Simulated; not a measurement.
**SrSnO3 (001), SrO faces on SrIrO3(001): work function and capacitance**

Wanted: Δφ, ε and EOT of SrSnO3 (001), SrO faces on SrIrO3(001).

Program: an electronic-structure code. Level of theory: plane-wave DFT, PBE-D3(BJ), built-in PAW. Results are calculated unless marked as measured.

## Step 1: The starting structure

The cell holds 15 atoms: 3 Sr, 9 O and 3 Ir. Cell: a = 4.030 Å, b = 4.030 Å, c = 27.718 Å, α = 90.0°, β = 90.0°, γ = 90.0°. Vacuum lies along c.

## Step 2: The bare metal

The metal alone, strained to the film's lattice, gives the work function from which the change is counted. The dipole correction removes the false field that a one-sided slab makes across the periodic vacuum, so each face gets a flat vacuum level of its own.

Contents of input.yaml:

```yaml
crystal:
  lattice:
    - [4.03, 0.0, 0.0]
    - [0.0, 4.03, 0.0]
    - [0.0, 0.0, 27.7178623666]
  atoms:
    - { symbol: Sr, position: [0.0, 0.0, 0.324700364] }
    - { symbol: O, position: [0.5, 0.5, 0.324700364] }
    - { symbol: Ir, position: [0.5, 0.5, 0.3948202184] }
    - { symbol: O, position: [0.0, 0.5, 0.3948202184] }
    - { symbol: O, position: [0.5, 0.0, 0.3948202184] }
    - { symbol: Sr, position: [0.0, 0.0, 0.4649400728] }
    - { symbol: O, position: [0.5, 0.5, 0.4649400728] }
    - { symbol: Ir, position: [0.5, 0.5, 0.5350599272] }
    - { symbol: O, position: [0.0, 0.5, 0.5350599272] }
    - { symbol: O, position: [0.5, 0.0, 0.5350599272] }
    - { symbol: Sr, position: [0.0, 0.0, 0.6051797816] }
    - { symbol: O, position: [0.5, 0.5, 0.6051797816] }
    - { symbol: Ir, position: [0.5, 0.5, 0.675299636] }
    - { symbol: O, position: [0.0, 0.5, 0.675299636] }
    - { symbol: O, position: [0.5, 0.0, 0.675299636] }
kpoints:
  mp_grid: { grid: [8, 8, 1] }
hamiltonian:
  xc: pbe
  dispersion: d3bj
scf:
  occupations: { method: fermi_dirac, width: 0.1 }
  convergence: { dr2_threshold: 1.0e-09 }
efield:
  axis: 3
  dipole_correction: true
  ramp_position: 0.97
  ramp_width: 0.06
relax:
  f_tol: 0.01
  max_steps: 90
  constraints: [{ sites: [0, 1, 2, 3, 4] }]
output:
  write_potential: true
  write_density: true
  volumetric_format: npy
```

Command:

```bash
dft run input.yaml --threads 4 --pin off --max-ram 12288MiB --backend cpu --events-out ev --progress --plain --runs-dir out
```

Numbers of over 12 decimals in the logs are rounded to 6 here.

Output:

```text
Engine: dft, aarch64-unknown-linux-gnu
Pseudopotentials: kind: paw
Pseudopotential: Sr, paw, valence charge 10, recommended cutoff 420 eV (normal), Sr.paw
Pseudopotential: O, paw, valence charge 6, recommended cutoff 420 eV (normal), O.paw
Pseudopotential: Ir, paw, valence charge 17, recommended cutoff 420 eV (normal), Ir.paw
Functional definition: PBE
  parameter kappa = 0.804
  parameter beta = 0.066725
  exchange = pbe_x(kappa = kappa, mu = beta*pi^2/3)
  correlation = pbe_c(beta = beta)
Crystal: 15 atoms, lattice volume = 450.163 Å³
Basis set: ecut = 420 eV, 8845 PW (Γ), exchange–correlation on 54×54×384 points (8 copies of the dense FFT grid, shifted against one another)
Bands: 83, of which v1, the nominal top of the filled ones, is band 68 counted from 1 (67 counted from 0)
Symmetry: 8 space group operations
Space group: P4mm (ITA 99), of the structure as read, at distance tolerance 7.7e-5 Å
k-points: 15 of 64
Non-local potential: Sr, projectors of the file, l = 0: 3, l = 1: 2, l = 2: 2
Non-local potential: O, projectors of the file, l = 0: 2, l = 1: 2, l = 2: 1
Non-local potential: Ir, projectors of the file, l = 0: 3, l = 1: 2, l = 2: 2, l = 3: 1
PAW form: soft (Blöchl's): semilocal exchange-correlation on the pseudo side does not see the compensation charge
PAW one-centre angular grid: Sr, 110 points (default); XC on 64 Gauss nodes
PAW one-centre angular grid: O, 110 points (default); XC on 64 Gauss nodes
PAW one-centre angular grid: Ir, 590 points (default); XC on 64 Gauss nodes
Initial density: superposition of atomic densities (neutral atoms: chi_scale 0, normalization atom), corrected by the library's trained network
Initial wavefunctions: pseudopotential atomic-orbital guess
Functional: x = pbe(κ = 0.804, μ = 0.219515), c = pbe(β = 0.066725)
SCF iter   1: F=—  HF=-51546.179928 eV  |F-HF|=—  |Δ(HF+E_count)|=         —  Δρ=1.16e-2  dr2=3.85e0  ethr=1.77e-3  p=-0.282 e·Å  D=-1.13e-1 V/Å  ΔV_dip=3.14 eV  dr2_dipole=3.64e-1  V_vac-E_F(+/−)=5.00/1.86 eV  ⟨swp⟩=10.3  Hψ=6641  notcnv=0  defer=32
efield: sawtooth ramp at fractional position 0.9700 (set: `efield.ramp_position`, or a place that a band, a saddle search or an elastic batch's reference lends), width 0.0600; the density the first Hamiltonian is built on has a dipole p = -0.282 e·Å; the dipole correction subtracts the counter field D = -1.13e-1 V/Å, which shifts the + side's vacuum level by +3.14 eV against the − side's; the planar-averaged density in the ramp window peaks in size at 1.6e-5 e/Å³
preconditioner: auto → LDOS  [metal: Δε(μ)=0.027 eV  Ē_g=11.890 eV  σ=0.100 eV  W_gap=0.07  n_scr=90 (ndim 8)  ℏωp=17.9 eV  f_vac=0.542  D(μ)=14.19/eV (n_scr^D=116)  β→1.0]
SCF iter   2: F=—  HF=-51546.108627 eV  |F-HF|=—  |Δ(HF+E_count)|=   7.13e-2  Δρ=3.56e-3  dr2=6.53e-2  ethr=1.77e-3  p=-0.327 e·Å  D=-1.32e-1 V/Å  ΔV_dip=3.65 eV  dr2_dipole=3.34e-3  V_vac-E_F(+/−)=5.15/1.51 eV  ⟨swp⟩=2.0  Hψ=1543  notcnv=0  defer=56
SCF iter   3: F=—  HF=-51546.110276 eV  |F-HF|=—  |Δ(HF+E_count)|=   1.65e-3  Δρ=2.88e-3  dr2=7.12e-2  ethr=4.84e-5  p=-0.319 e·Å  D=-1.28e-1 V/Å  ΔV_dip=3.55 eV  dr2_dipole=3.44e-4  V_vac-E_F(+/−)=5.12/1.56 eV  ⟨swp⟩=2.1  Hψ=2199  notcnv=0  defer=59
SCF iter   4: F=—  HF=-51546.105929 eV  |F-HF|=—  |Δ(HF+E_count)|=   4.35e-3  Δρ=1.07e-3  dr2=9.09e-3  ethr=4.84e-5  p=-0.322 e·Å  D=-1.29e-1 V/Å  ΔV_dip=3.59 eV  dr2_dipole=1.50e-3  V_vac-E_F(+/−)=5.14/1.56 eV  ⟨swp⟩=2.0  Hψ=1308  notcnv=0  defer=59
SCF iter   5: F=—  HF=-51546.105256 eV  |F-HF|=—  |Δ(HF+E_count)|=   6.74e-4  Δρ=5.66e-4  dr2=2.18e-3  ethr=6.73e-6  p=-0.321 e·Å  D=-1.29e-1 V/Å  ΔV_dip=3.57 eV  dr2_dipole=1.45e-5  V_vac-E_F(+/−)=5.12/1.55 eV  ⟨swp⟩=2.0  Hψ=1953  notcnv=0  defer=59
SCF iter   6: F=—  HF=-51546.105027 eV  |F-HF|=—  |Δ(HF+E_count)|=   2.29e-4  Δρ=2.10e-4  dr2=2.89e-4  ethr=1.62e-6  p=-0.321 e·Å  D=-1.29e-1 V/Å  ΔV_dip=3.58 eV  dr2_dipole=1.30e-5  V_vac-E_F(+/−)=5.13/1.56 eV  ⟨swp⟩=2.0  Hψ=1673  notcnv=0  defer=59
SCF iter   7: F=—  HF=-51546.105055 eV  |F-HF|=—  |Δ(HF+E_count)|=   2.88e-5  Δρ=9.81e-5  dr2=6.40e-5  ethr=2.14e-7  p=-0.321 e·Å  D=-1.29e-1 V/Å  ΔV_dip=3.57 eV  dr2_dipole=1.33e-6  V_vac-E_F(+/−)=5.13/1.56 eV  ⟨swp⟩=2.0  Hψ=1563  notcnv=0  defer=59
SCF iter   8: F=—  HF=-51546.106513 eV  |F-HF|=—  |Δ(HF+E_count)|=   1.46e-3  Δρ=6.09e-5  dr2=3.08e-5  ethr=4.74e-8  p=-0.321 e·Å  D=-1.29e-1 V/Å  ΔV_dip=3.58 eV  dr2_dipole=5.25e-6  V_vac-E_F(+/−)=5.13/1.56 eV  ⟨swp⟩=2.3  Hψ=1950  notcnv=0  defer=59
SCF iter   9: F=—  HF=-51546.106512 eV  |F-HF|=—  |Δ(HF+E_count)|=   1.19e-6  Δρ=2.52e-5  dr2=5.85e-6  ethr=2.28e-8  p=-0.321 e·Å  D=-1.29e-1 V/Å  ΔV_dip=3.58 eV  dr2_dipole=4.23e-7  V_vac-E_F(+/−)=5.13/1.56 eV  ⟨swp⟩=1.8  Hψ=1283  notcnv=0  defer=59
SCF iter  10: F=—  HF=-51546.107333 eV  |F-HF|=—  |Δ(HF+E_count)|=   8.21e-4  Δρ=1.01e-5  dr2=5.90e-7  ethr=4.33e-9  p=-0.321 e·Å  D=-1.29e-1 V/Å  ΔV_dip=3.58 eV  dr2_dipole=2.47e-10  V_vac-E_F(+/−)=5.13/1.56 eV  ⟨swp⟩=1.9  Hψ=1681  notcnv=0  defer=55
SCF iter  11: F=—  HF=-51546.107333 eV  |F-HF|=—  |Δ(HF+E_count)|=   3.22e-9  Δρ=5.64e-6  dr2=2.38e-7  ethr=4.37e-10  p=-0.321 e·Å  D=-1.29e-1 V/Å  ΔV_dip=3.58 eV  dr2_dipole=9.49e-9  V_vac-E_F(+/−)=5.13/1.56 eV  ⟨swp⟩=2.2  Hψ=1926  notcnv=0  defer=55
SCF iter  12: F=—  HF=-51546.107333 eV  |F-HF|=—  |Δ(HF+E_count)|=  5.97e-10  Δρ=3.22e-6  dr2=1.07e-7  ethr=1.76e-10  p=-0.321 e·Å  D=-1.29e-1 V/Å  ΔV_dip=3.58 eV  dr2_dipole=5.10e-9  V_vac-E_F(+/−)=5.13/1.56 eV  ⟨swp⟩=1.9  Hψ=1262  notcnv=0  defer=55
SCF iter  13: F=—  HF=-51546.107333 eV  |F-HF|=—  |Δ(HF+E_count)|=   3.60e-8  Δρ=1.19e-6  dr2=1.07e-8  ethr=7.91e-11  p=-0.321 e·Å  D=-1.29e-1 V/Å  ΔV_dip=3.58 eV  dr2_dipole=5.90e-10  V_vac-E_F(+/−)=5.13/1.56 eV  ⟨swp⟩=2.0  Hψ=1609  notcnv=0  defer=55
SCF iter  14: F=—  HF=-51546.107333 eV  |F-HF|=—  |Δ(HF+E_count)|=  6.48e-10  Δρ=3.73e-7  dr2=1.42e-9  ethr=7.92e-12  p=-0.321 e·Å  D=-1.29e-1 V/Å  ΔV_dip=3.58 eV  dr2_dipole=3.73e-11  V_vac-E_F(+/−)=5.13/1.56 eV  ⟨swp⟩=2.0  Hψ=1443  notcnv=0  defer=55
SCF iter  15: F=-51546.107333 eV  HF=-51546.107333 eV  |F-HF|=0.00e0  |Δ(HF+E_count)|=  7.86e-10  Δρ=1.18e-7  dr2=1.19e-10  ethr=1.00e-12  p=-0.321 e·Å  D=-1.29e-1 V/Å  ΔV_dip=3.58 eV  dr2_dipole=4.68e-12  V_vac-E_F(+/−)=5.13/1.56 eV  ⟨swp⟩=8.7  Hψ=7772  notcnv=0
SCF 1 converged in 15 iterations: F = -51546.107333 eV  dr2 = 1.19e-10
  greatest PAW one-centre occupation: 1.000 electrons in one spin orbital (limit 2), on the Ir atom at site 2 (counted from 0), in its partial waves of l = 0
[...]
efield: sawtooth ramp at fractional position 0.9700 (set: `efield.ramp_position`, or a place that a band, a saddle search or an elastic batch's reference lends), width 0.0600; the density the first Hamiltonian is built on has a dipole p = -0.402 e·Å; the dipole correction subtracts the counter field D = -1.62e-1 V/Å, which shifts the + side's vacuum level by +4.48 eV against the − side's; the planar-averaged density in the ramp window peaks in size at 6.8e-6 e/Å³
preconditioner: auto → LDOS  [metal: Δε(μ)=0.016 eV  Ē_g=11.543 eV  σ=0.100 eV  W_gap=0.04  n_scr=90 (ndim 8)  ℏωp=17.9 eV  f_vac=0.516  D(μ)=14.81/eV (n_scr^D=124)  β→1.0]
SCF iter   2: F=—  HF=-51546.572724 eV  |F-HF|=—  |Δ(HF+E_count)|=   2.13e-5  Δρ=7.99e-5  dr2=2.90e-5  ethr=3.86e-7  p=-0.402 e·Å  D=-1.62e-1 V/Å  ΔV_dip=4.48 eV  dr2_dipole=4.01e-8  V_vac-E_F(+/−)=5.95/1.48 eV  ⟨swp⟩=2.0  Hψ=1986  notcnv=0  defer=62
SCF iter   3: F=—  HF=-51546.574126 eV  |F-HF|=—  |Δ(HF+E_count)|=   1.40e-3  Δρ=4.53e-5  dr2=2.16e-5  ethr=2.15e-8  p=-0.402 e·Å  D=-1.62e-1 V/Å  ΔV_dip=4.48 eV  dr2_dipole=4.38e-7  V_vac-E_F(+/−)=5.96/1.47 eV  ⟨swp⟩=3.0  Hψ=2467  notcnv=0  defer=62
SCF iter   4: F=—  HF=-51546.574141 eV  |F-HF|=—  |Δ(HF+E_count)|=   1.48e-5  Δρ=2.06e-5  dr2=4.10e-6  ethr=1.60e-8  p=-0.402 e·Å  D=-1.62e-1 V/Å  ΔV_dip=4.48 eV  dr2_dipole=3.82e-7  V_vac-E_F(+/−)=5.96/1.47 eV  ⟨swp⟩=2.0  Hψ=2067  notcnv=0  defer=62
SCF iter   5: F=—  HF=-51546.574939 eV  |F-HF|=—  |Δ(HF+E_count)|=   7.98e-4  Δρ=1.27e-5  dr2=1.56e-6  ethr=3.04e-9  p=-0.402 e·Å  D=-1.62e-1 V/Å  ΔV_dip=4.48 eV  dr2_dipole=8.60e-8  V_vac-E_F(+/−)=5.96/1.47 eV  ⟨swp⟩=2.1  Hψ=1359  notcnv=0  defer=62
SCF iter   6: F=—  HF=-51546.574939 eV  |F-HF|=—  |Δ(HF+E_count)|=   8.18e-8  Δρ=6.70e-6  dr2=2.98e-7  ethr=1.16e-9  p=-0.402 e·Å  D=-1.62e-1 V/Å  ΔV_dip=4.48 eV  dr2_dipole=8.39e-9  V_vac-E_F(+/−)=5.96/1.48 eV  ⟨swp⟩=2.0  Hψ=1494  notcnv=0  defer=62
SCF iter   7: F=—  HF=-51546.574939 eV  |F-HF|=—  |Δ(HF+E_count)|=   2.48e-8  Δρ=3.21e-6  dr2=6.00e-8  ethr=2.20e-10  p=-0.402 e·Å  D=-1.62e-1 V/Å  ΔV_dip=4.48 eV  dr2_dipole=1.53e-9  V_vac-E_F(+/−)=5.96/1.48 eV  ⟨swp⟩=2.0  Hψ=1574  notcnv=0  defer=61
SCF iter   8: F=—  HF=-51546.574939 eV  |F-HF|=—  |Δ(HF+E_count)|=   2.61e-8  Δρ=1.68e-6  dr2=1.96e-8  ethr=4.44e-11  p=-0.402 e·Å  D=-1.62e-1 V/Å  ΔV_dip=4.48 eV  dr2_dipole=2.04e-10  V_vac-E_F(+/−)=5.96/1.48 eV  ⟨swp⟩=2.0  Hψ=1632  notcnv=0  defer=61
SCF iter   9: F=—  HF=-51546.574939 eV  |F-HF|=—  |Δ(HF+E_count)|=   1.16e-8  Δρ=5.97e-7  dr2=2.86e-9  ethr=1.45e-11  p=-0.402 e·Å  D=-1.62e-1 V/Å  ΔV_dip=4.48 eV  dr2_dipole=2.15e-10  V_vac-E_F(+/−)=5.96/1.48 eV  ⟨swp⟩=2.1  Hψ=1552  notcnv=0  defer=61
SCF iter  10: F=-51546.574939 eV  HF=-51546.574939 eV  |F-HF|=7.28e-12  |Δ(HF+E_count)|=  7.64e-10  Δρ=1.49e-7  dr2=1.98e-10  ethr=1.00e-12  p=-0.402 e·Å  D=-1.62e-1 V/Å  ΔV_dip=4.48 eV  dr2_dipole=1.41e-11  V_vac-E_F(+/−)=5.96/1.48 eV  ⟨swp⟩=9.0  Hψ=8093  notcnv=0
SCF 14 converged in 10 iterations: F = -51546.574939 eV  dr2 = 1.98e-10
relax step  14: F+E_penalty+E_count = -51546.57493876 eV  Δ(F+E_penalty+E_count) = -6.537e-5 eV  max|allowed force component| = 3.161e-3 eV/Å  Δτ_max = 0.0025 Å  (10 SCF iters, accepted)
NSCF: frozen V_eff on 15 k-points
the band table was solved once a step of the walk had ended and its energy, with any forces and stress, was formed, with the checks that follow a solve (7026 applications of the Hamiltonian). They found nothing against the state; the energy, forces and stress were not computed again (output.eigenvalues in the input reference)
WARN: The output density's exchange-correlation potential varies sharply where the density is thin. Do not read a vacuum level from v_tot or v_xc, or from such a field of the output density. On a cell that repeats whose density bears no net charge and no dipole along the vacuum's axis use v_es (v_loc + v_h of the components); under efield.dipole_correction with no amplitude use v_es + v_field, which holds any externa [...]
SCF converged after 10 iterations
Free energy (F): -51546.574939 eV
Harris-Foulkes:  -51546.574939 eV  (|F-HF|=7.28e-12)
Internal energy: -51546.106120 eV  (E = F + TS)
E sigma→0 (E₀):  -51546.340529 eV
Entropy (-TS):   -0.468819 eV (-31.255 meV/atom)
Fermi energy:    3.282846 eV
Dipole field:    D = -0.161639 V/Å  (p = -0.402119 e·Å, saw-weighted, corrected)
Work function:   Φ+ = 5.9556 eV   Φ− = 1.4753 eV
Levels:          The Fermi level and band energies are counted from a zero that moves with the ramp; work functions are not
--- Per-component energies (eV) ---
  E_band       = -2122.776310
  E_kinetic    = 4152.470568
  E_local      = -153534.561146  (includes V_loc(G=0)·N_el)
  E_nonlocal   = 1256.909787
  E_hartree    = 74670.929168
  E_xc         = -1976.406195
  E_vxc        = -2218.150334  (∫ρ·V_xc dr)
  E_paw        = -37172.427670  (= ΣΔE_a)
  E_vpaw       = -1132.715509  (= ΣTr[D̂ρ^β])
  E_aug_tail   = 0.022000  (compensation charges beyond the density's cutoff)
  E_efield     = 0.032499  (sawtooth field / dipole correction)
  E_vefield    = 11.388760  (∫n·V_field dr)
  E_ewald      = 61059.761757
  E_disp       = -2.836888  (pairwise vdW)
  E_smearing   = -0.468819  (= −TS)
  E_closure    = 0.000000  (closes the sum)
  Σ components = -51546.574939   (vs F -51546.574939, Δ=0.00e0)
--- Forces (eV/Å), atoms counted from 1 ---
  atom   1  Sr     0.00000000     0.00000000     1.82129145
  atom   2  O      0.00000000     0.00000000    -1.92267264
  atom   3  Ir    -0.00000000     0.00000000     1.02063976
  atom   4  O     -0.00000000     0.00000000    -0.45998165
  atom   5  O      0.00000000     0.00000000    -0.45998165
  atom   6  Sr    -0.00000000     0.00000000     0.00021315
  atom   7  O      0.00000000     0.00000000     0.00049179
  atom   8  Ir     0.00000000     0.00000000    -0.00222871
  atom   9  O     -0.00000000     0.00000000    -0.00100335
  atom  10  O      0.00000000     0.00000000    -0.00100335
  atom  11  Sr    -0.00000000     0.00000000    -0.00149889
  atom  12  O      0.00000000     0.00000000     0.00316135
  atom  13  Ir     0.00000000     0.00000000     0.00038008
  atom  14  O      0.00000000     0.00000000     0.00111041
  atom  15  O     -0.00000000     0.00000000     0.00111041
  max |Σ_I F_I| component: 2.82e-5 eV/Å
--- Band table (eV; the first three rows and the last of 15) ---
  k-point 0: bands = [... 64 lower, 1.5776, 2.3620, 2.3694, 2.3694, 2.8597, 3.0793, 3.2276, 3.2276, ... 11 higher]
  k-point 1: bands = [... 64 lower, 1.8327, 2.2527, 2.3510, 2.4237, 3.1148, 3.2092, 3.3731, 3.6094, ... 11 higher]
  k-point 2: bands = [... 64 lower, 2.4023, 2.4521, 2.4896, 2.6916, 3.1032, 3.1685, 3.7078, 4.0007, ... 11 higher]
  k-point 14: bands = [... 64 lower, 3.6759, 3.6759, 3.7632, 3.7632, 3.7697, 4.0245, 6.2565, 6.5079, ... 11 higher]
--- Relaxed structure (14 steps of the walk, 14 accepted, 0 SCFs on fresh bases) ---
  F+E_penalty+E_count = -51546.57493876 eV   max|allowed force component| = 3.161e-3 eV/Å
  atoms:
    - { symbol: Sr, position: [0.0, 0.0, 0.324700364] }
    - { symbol: O, position: [0.5, 0.5, 0.324700364] }
    - { symbol: Ir, position: [0.5, 0.5, 0.394820] }
    - { symbol: O, position: [0.0, 0.5, 0.394820] }
    - { symbol: O, position: [0.5, 0.0, 0.394820] }
    - { symbol: Sr, position: [0, 0.0, 0.470583] }
    - { symbol: O, position: [0.5, 0.5, 0.465959] }
    - { symbol: Ir, position: [0.5, 0.5, 0.539329] }
    - { symbol: O, position: [0, 0.5, 0.533282] }
    - { symbol: O, position: [0.5, 0.0, 0.533282] }
    - { symbol: Sr, position: [0, 0.0, 0.632062] }
    - { symbol: O, position: [0.5, 0.5, 0.607866] }
    - { symbol: Ir, position: [0.5, 0.5, 0.703421] }
    - { symbol: O, position: [0, 0.5, 0.698912] }
    - { symbol: O, position: [0.5, 0.0, 0.698912] }
```

It took 4.5 min on 4 threads of Arm Neoverse V1, shared host; peak memory 1.3 GiB.

This run has no spin polarisation although its electron count is odd.

Step by step:

| step | energy less that of the first step (eV) | largest force component (eV/Å) |
| --- | --- | --- |
| 1 | 0.0000 | 0.8227 |
| 2 | -0.0848 | 0.7640 |
| 3 | -0.1411 | 0.6245 |
| 4 | -0.2113 | 0.7718 |
| 5 | -0.3290 | 0.8491 |
| 6 | -0.4145 | 0.2915 |
| 7 | -0.4321 | 0.2792 |
| 8 | -0.4437 | 0.2369 |
| 9 | -0.4579 | 0.2978 |
| 10 | -0.4605 | 0.4049 |
| 11 | -0.4662 | 0.0480 |
| 12 | -0.4675 | 0.0276 |
| 13 | -0.4675 | 0.0338 |
| 14 | -0.4676 | 0.0032 |

The run keeps the 8 symmetry operations that it works with, so distortions that break them were not tested.

The atoms that moved most (Å):

| atom | dx | dy | dz | length |
| --- | --- | --- | --- | --- |
| Ir13 | 0.000 | 0.000 | 0.779 | 0.779 |
| Sr11 | 0.000 | 0.000 | 0.745 | 0.745 |
| O15 | 0.000 | 0.000 | 0.654 | 0.654 |
| O14 | 0.000 | 0.000 | 0.654 | 0.654 |
| Sr6 | 0.000 | 0.000 | 0.156 | 0.156 |
| Ir8 | 0.000 | 0.000 | 0.118 | 0.118 |
| O12 | 0.000 | 0.000 | 0.074 | 0.074 |
| O10 | 0.000 | 0.000 | -0.049 | 0.049 |

This step gave:

| Item | Value |
| --- | --- |
| energy at zero smearing | -51546.3405 eV |
| work function, upper face | 5.956 eV |
| work function, lower face | 1.475 eV |
| dipole along the normal | -0.4021 e·Å |
| step between the vacuum levels | 4.480 eV |

Running mean over 3.887 and then 4.03 Å of the planar mean; the ramp of the sawtooth is left out. The electron's electrostatic potential energy less the Fermi level by z:

| z (Å) | electron's electrostatic potential energy less the Fermi level (eV) |
| --- | --- |
| 4 | 1.45 |
| 5 | 1.19 |
| 6 | 0.145 |
| 7 | -1.35 |
| 8 | -3.59 |
| 9 | -5.70 |
| 10 | -6.96 |
| 11 | -7.79 |
| 12 | -7.83 |
| 13 | -7.60 |
| 14 | -7.22 |
| 15 | -6.85 |
| 16 | -6.39 |
| 17 | -6.36 |
| 18 | -5.75 |
| 19 | -4.32 |
| 20 | -2.09 |
| 21 | 1.08 |
| 22 | 3.51 |
| 23 | 5.16 |
| 24 | 5.85 |

The relaxation took 14 steps and lowered the energy by 0.47 eV; the largest force on the free atoms ends at 0.0032 eV/Å.

The work function of the upper face is 5.96 eV.

[end of part 1 of 5]

[Logs are printed without paths, hosts, clocks, repeated set-up lines and the standing remarks that a program may print on its own settings, such as how far it seeks lower states.]

[Hosts, paths, dates, database ids (printed as entryN), source tags and the programs' standing remarks are cut or masked in the printed files.]

[Maps of the electrostatic potential energy from the program leave out the sawtooth potential of an applied field or a dipole correction, so their vacuum need not be flat; planar profiles and work functions include it.]
